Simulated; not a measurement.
# Calculated records

```xyz
8
Lattice="4.451 0.000 0.000 0.000 2.854 4.908 0.000 -2.854 4.908" Properties=species:S:1:pos:R:3 pbc="T T T" subject="A hypothetical structure for Mg2MnCu4Sn" method="DFT, PBE, plane-wave PAW, files of the set soft_1, scalar-relativistic, ferromagnetic start, cell and ions relaxed at zero pressure; PAW set soft_1 (and 1 further level or step)" program="unnamed code" settings_of_one_run="cutoff 420 eV, 6×6×6 k-mesh, Fermi-Dirac occupations, smearing width 0.05 eV, collinear spin, PAW set soft 1, starting moments 0 0.6 0.6 0.6 0.6 4 0 0 μB" cost="2 runs, 7.9 min in all on 4 threads of Arm Neoverse V1, shared host (the runs of this entry)" notes="The run is spin-polarised, with a total moment of 3.40 μB a cell (absolute 4.07). Bands cross the Fermi level, so it is a metal or semimetal at this level." space_group_relaxed="Amm2" conventional_cell="a = 4.451, b = 5.708, c = 9.815 Å; α = 90.0°, β = 90.0°, γ = 90.0°" volume_per_atom="15.59 Å³ (guess 15.32)" total_moment="3.40 μB in the cell of 8 atoms"
Sn    2.226    0.000    6.651
Cu    2.226    0.000    1.794
Cu    2.226    1.364    4.043
Cu    2.226   -1.364    4.043
Cu    0.000    0.000    3.267
Mn    0.000    0.000    8.176
Mg    0.000    1.483    5.642
Mg    0.000   -1.483    5.642
```

[Logs are printed without paths, hosts, clocks, repeated set-up lines and the standing remarks that a program may print on its own settings, such as how far it seeks lower states.]

[Hosts, paths, dates, database ids (printed as entryN), source tags and the programs' standing remarks are cut or masked in the printed files.]
